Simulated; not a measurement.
# ZrN/GaN/HfB2: conductance against the thickness of the layer, part 6 of 6

Wanted: T(E), the conductance and its decay constant for ZrN/GaN/HfB2. The lower electrode is ZrN rock salt(111), the upper one HfB2 AlB2(0001); the barrier is GaN wurtzite(0001) (whole bilayers). In the first transport cell, after relaxation, the nearest pair of electrode and barrier is Zr–N at 2.49 Å, at a slant, at the lower face and Hf–Ga at 2.96 Å, at a slant, at the upper one. All share a net of side 3.236 Å, which strains the lower electrode by -0.5 %, the upper one by +2.7 % and the barrier by +0.5 %, against typed lattice constants near PBE's. The first steps treat the bulk electrodes alone.

unnamed code; PBE DFT, plane waves, PAW files (the session's first sound run).

So far, transmission at the Fermi level (a spin, zone mean): step 5 (T(E) of the junction) 0.0191; step 6 (conductance, atomic planes in the barrier 4, gap between the electrodes 7.39 Å) 0.0221; step 7 (conductance, 45 atoms) 0.00924; step 8 (conductance on a fine mesh, atomic planes in the barrier 12, gap between the …) 0.00252; step 11 (the same cell, other settings, 45 atoms: accuracy = "high") 0.0191. Also channels of the lower lead: step 5 1.38; step 7 1.35; step 11 1.38.

## (12) A repeat with changed settings, 41 atoms

This step: PBE DFT, plane waves, PAW files; ballistic transmission by layer matching between semi-infinite leads; changed: hamiltonian.pseudopotentials = {"kind": "paw", "source": "jth"}, accuracy = "low" (unnamed code).

System of this step: ZrN/GaN/HfB2. The cell holds 41 atoms: 8 Zr, 9 N, 2 Ga, 8 Hf and 14 B. Its edges and angles: a = 3.236 Å, b = 3.236 Å, c = 63.869 Å, α = 90.0°, β = 90.0°, γ = 120.0°. Regions: left electrode, 15 atoms (8 Zr and 7 N); barrier, 4 atoms (2 N and 2 Ga); right electrode, 22 atoms (8 Hf and 14 B). Vacuum lies along c.

This run repeats an earlier one, its twin (the conductance run, 4 atomic planes between the electrodes), with three settings changed (hamiltonian.pseudopotentials.kind, hamiltonian.pseudopotentials.source, accuracy; files written aside). It is meant to test how much rests on the atomic datasets and how the run responds. Where the input is shown as a difference, that is against the step before, not the twin.

input.yaml

```yaml
crystal:
  lattice:
    - [3.236, 0.0, 0.0]
    - [-1.618, 2.8024582066, 0.0]
    - [0.0, 0.0, 63.8686675251]
  atoms:
    - { symbol: Zr, position: [0.33333333, 0.66666667, 0.1095999067] }
    - { symbol: "N", position: [0.66666667, 0.33333333, 0.1304347054] }
    - { symbol: Zr, position: [0.0, 0.0, 0.151269504] }
    - { symbol: "N", position: [0.33333333, 0.66666667, 0.1721043027] }
    - { symbol: Zr, position: [0.66666667, 0.33333333, 0.1929391014] }
    - { symbol: "N", position: [0.0, 0.0, 0.2137739001] }
    - { symbol: Zr, position: [0.33333333, 0.66666667, 0.2346086988] }
    - { symbol: "N", position: [0.66666667, 0.33333333, 0.2554434975] }
    - { symbol: Zr, position: [0.0, 0.0, 0.2762782962] }
    - { symbol: "N", position: [0.33333333, 0.66666667, 0.2971130949] }
    - { symbol: Zr, position: [0.66666667, 0.33333333, 0.3179478936] }
    - { symbol: "N", position: [0.0, 0.0, 0.3387826922] }
    - { symbol: Zr, position: [0.33333333, 0.66666667, 0.3596174909] }
    - { symbol: "N", position: [0.66666667, 0.33333333, 0.3804522896] }
    - { symbol: Zr, position: [0.0, 0.0, 0.3992424079] }
    - { symbol: "N", position: [0.33333333, 0.66666667, 0.4249251147] }
    - { symbol: Ga, position: [0.66666667, 0.33333333, 0.4372616476] }
    - { symbol: "N", position: [0.66666667, 0.33333333, 0.4674501286] }
    - { symbol: Ga, position: [0.33333333, 0.66666667, 0.4790762872] }
    - { symbol: Hf, position: [0.66666667, 0.33333333, 0.515002659] }
    - { symbol: B, position: [0.0, 0.0, 0.5408911797] }
    - { symbol: B, position: [0.33333333, 0.66666667, 0.5408911797] }
    - { symbol: Hf, position: [0.66666667, 0.33333333, 0.5677764808] }
    - { symbol: B, position: [0.0, 0.0, 0.5946617818] }
    - { symbol: B, position: [0.33333333, 0.66666667, 0.5946617818] }
    - { symbol: Hf, position: [0.66666667, 0.33333333, 0.6215470829] }
    - { symbol: B, position: [0.0, 0.0, 0.6484323839] }
    - { symbol: B, position: [0.33333333, 0.66666667, 0.6484323839] }
    - { symbol: Hf, position: [0.66666667, 0.33333333, 0.675317685] }
    - { symbol: B, position: [0.0, 0.0, 0.702202986] }
    - { symbol: B, position: [0.33333333, 0.66666667, 0.702202986] }
    - { symbol: Hf, position: [0.66666667, 0.33333333, 0.7290882871] }
    - { symbol: B, position: [0.0, 0.0, 0.7559735881] }
    - { symbol: B, position: [0.33333333, 0.66666667, 0.7559735881] }
    - { symbol: Hf, position: [0.66666667, 0.33333333, 0.7828588891] }
    - { symbol: B, position: [0.0, 0.0, 0.8097441902] }
    - { symbol: B, position: [0.33333333, 0.66666667, 0.8097441902] }
    - { symbol: Hf, position: [0.66666667, 0.33333333, 0.8366294912] }
    - { symbol: B, position: [0.0, 0.0, 0.8635147923] }
    - { symbol: B, position: [0.33333333, 0.66666667, 0.8635147923] }
    - { symbol: Hf, position: [0.66666667, 0.33333333, 0.8904000933] }
kpoints:
  mp_grid: { grid: [12, 12, 1] }
scf:
  occupations: { method: fermi_dirac, width: 0.1 }
  max_iter: 150
hamiltonian:
  xc: pbe
  pseudopotentials: { kind: paw, source: jth }
output:
  transmission:
    kmesh: [30, 30]
    e_range: [-0.26, 0.27]
    de: 0.0375
    leads: [[6, 8], [29, 32]]
accuracy: low
```

Started as:

```
$ dft run input.yaml --threads 4 --pin off --max-ram 10240MiB --backend cpu --events-out ev --progress --plain --runs-dir out
```

Numbers of over 12 decimals in the logs are rounded to 6 here.

Output:

```text
Warning: <dir> the checks of this Zr dataset prove no rule for summing its radial tables, as where they were carried onto another mesh than they were made on, and Gregory's rule is taken, under which a leading mesh point left out moves its sums only by what lay on the interval it spanned. That does not make them correct, and they differ from Quantum ESPRESSO's on this file; a re-export a fraction of a mesh step off can move them. hamiltonian.pseudopotentials.radial_quadrature: simpson_from_first_knot sums it by `pw.x`'s rule; on a PAW file no value gives `pw.x`'s numbers. What more to know: hamiltonian.pseudopotentials.radial_quadrature, in the input reference
Warning: <dir> the checks of this N dataset prove no rule for summing its radial tables, as where they were carried onto another mesh than they were made on, and Gregory's rule is taken, under which a leading mesh point left out moves its sums only by what lay on the interval it spanned. That does not make them correct, and they differ from Quantum ESPRESSO's on this file; a re-export a fraction of a mesh step off can move them. hamiltonian.pseudopotentials.radial_quadrature: simpson_from_first_knot sums it by `pw.x`'s rule; on a PAW file no value gives `pw.x`'s numbers. What more to know: hamiltonian.pseudopotentials.radial_quadrature, in the input reference
Warning: <dir> the checks of this Ga dataset prove no rule for summing its radial tables, as where they were carried onto another mesh than they were made on, and Gregory's rule is taken, under which a leading mesh point left out moves its sums only by what lay on the interval it spanned. That does not make them correct, and they differ from Quantum ESPRESSO's on this file; a re-export a fraction of a mesh step off can move them. hamiltonian.pseudopotentials.radial_quadrature: simpson_from_first_knot sums it by `pw.x`'s rule; on a PAW file no value gives `pw.x`'s numbers. What more to know: hamiltonian.pseudopotentials.radial_quadrature, in the input reference
Warning: <dir> the checks of this Hf dataset prove no rule for summing its radial tables, as where they were carried onto another mesh than they were made on, and Gregory's rule is taken, under which a leading mesh point left out moves its sums only by what lay on the interval it spanned. That does not make them correct, and they differ from Quantum ESPRESSO's on this file; a re-export a fraction of a mesh step off can move them. hamiltonian.pseudopotentials.radial_quadrature: simpson_from_first_knot sums it by `pw.x`'s rule; on a PAW file no value gives `pw.x`'s numbers. What more to know: hamiltonian.pseudopotentials.radial_quadrature, in the input reference
Warning: <dir> the checks of this B dataset prove no rule for summing its radial tables, as where they were carried onto another mesh than they were made on, and Gregory's rule is taken, under which a leading mesh point left out moves its sums only by what lay on the interval it spanned. That does not make them correct, and they differ from Quantum ESPRESSO's on this file; a re-export a fraction of a mesh step off can move them. hamiltonian.pseudopotentials.radial_quadrature: simpson_from_first_knot sums it by `pw.x`'s rule; on a PAW file no value gives `pw.x`'s numbers. What more to know: hamiltonian.pseudopotentials.radial_quadrature, in the input reference
Engine: dft, aarch64-unknown-linux-gnu
Pseudopotentials: kind: paw
Pseudopotential: Zr, paw, valence charge 12, recommended cutoff 990 eV (normal), Zr.paw
Pseudopotential: N, paw, valence charge 5, recommended cutoff 1320 eV (normal), N.paw
Pseudopotential: Ga, paw, valence charge 13, recommended cutoff 3600 eV (normal), Ga.paw
Pseudopotential: Hf, paw, valence charge 12, recommended cutoff 1230 eV (normal), Hf.paw
Pseudopotential: B, paw, valence charge 3, recommended cutoff 630 eV (normal), B.paw
Functional definition: PBE
  parameter kappa = 0.804
  parameter beta = 0.066725
  exchange = pbe_x(kappa = kappa, mu = beta*pi^2/3)
  correlation = pbe_c(beta = beta)
Error: memory limit exceeded: the `cold-start seed` phase needs 18.69 GiB against the 9.60 GiB that it is held to where no share of the host's memory is typed; largest carriers: wavefunctions 15.60 GiB, ion tables 1.09 GiB, trial-orbital tables 0.95 GiB, plane-wave basis 0.49 GiB, unmodelled-tail allowance 0.36 GiB; a later phase of this entry needs more than this one; a spill directory would not be enough: with 19 of 19 wavefunction blocks spilled the largest phase would still need 10.00 GiB
```

The job ended after 6 s (4 threads of Arm Neoverse V1, shared host; peak memory 1.1 GiB).

The input was rejected at the start.

The program's message: “Error: memory limit exceeded: the `cold-start seed` phase needs 18.69 GiB against the 9.60 GiB that it is held to where no share of the host's memory is typed; largest carriers: wavefunctions 15.60 Gi …”

## (13) Results

| Item | Value |
| --- | --- |
| 1/G at 7.39 Å gap | 0.0554 Ω um² |
| 1/G at 17.9 Å gap | 0.428 Ω um² |
| decay constant β | 0.19 Å⁻¹ |

In words: A fit of ln G against d gives β = 0.19 Å⁻¹, and step by step the slopes are 0.14 and 0.25 Å⁻¹. They differ by more than a fifth, so the fit is an average; how much of this is a real bend and how much error of the runs wasn't traced. At the Fermi level the layers of the barrier in the wide-window run (8 planes) hold from 0.0057 to 0.13 states an eV and atom. The program's largest error estimate on these conductances is 89 %, from the leads' potential steps, in the run that gave 2.3e12 S/m². In 3 of these 3 runs a lead's potential steps by more than 25 meV, which the program flags as too much. No spin-orbit coupling, phonons, disorder or image charges enter; the interfaces are ordered, one cell wide and lattice-matched by strain. Semilocal gaps are too small, which can bring a band edge of the barrier nearer to the Fermi level than it is.

[Logs are printed without paths, hosts, clocks, repeated set-up lines and the standing remarks that a program may print on its own settings, such as how far it seeks lower states.]

[Hosts, paths, dates, database ids (printed as entryN), source tags and the programs' standing remarks are cut or masked in the printed files.]
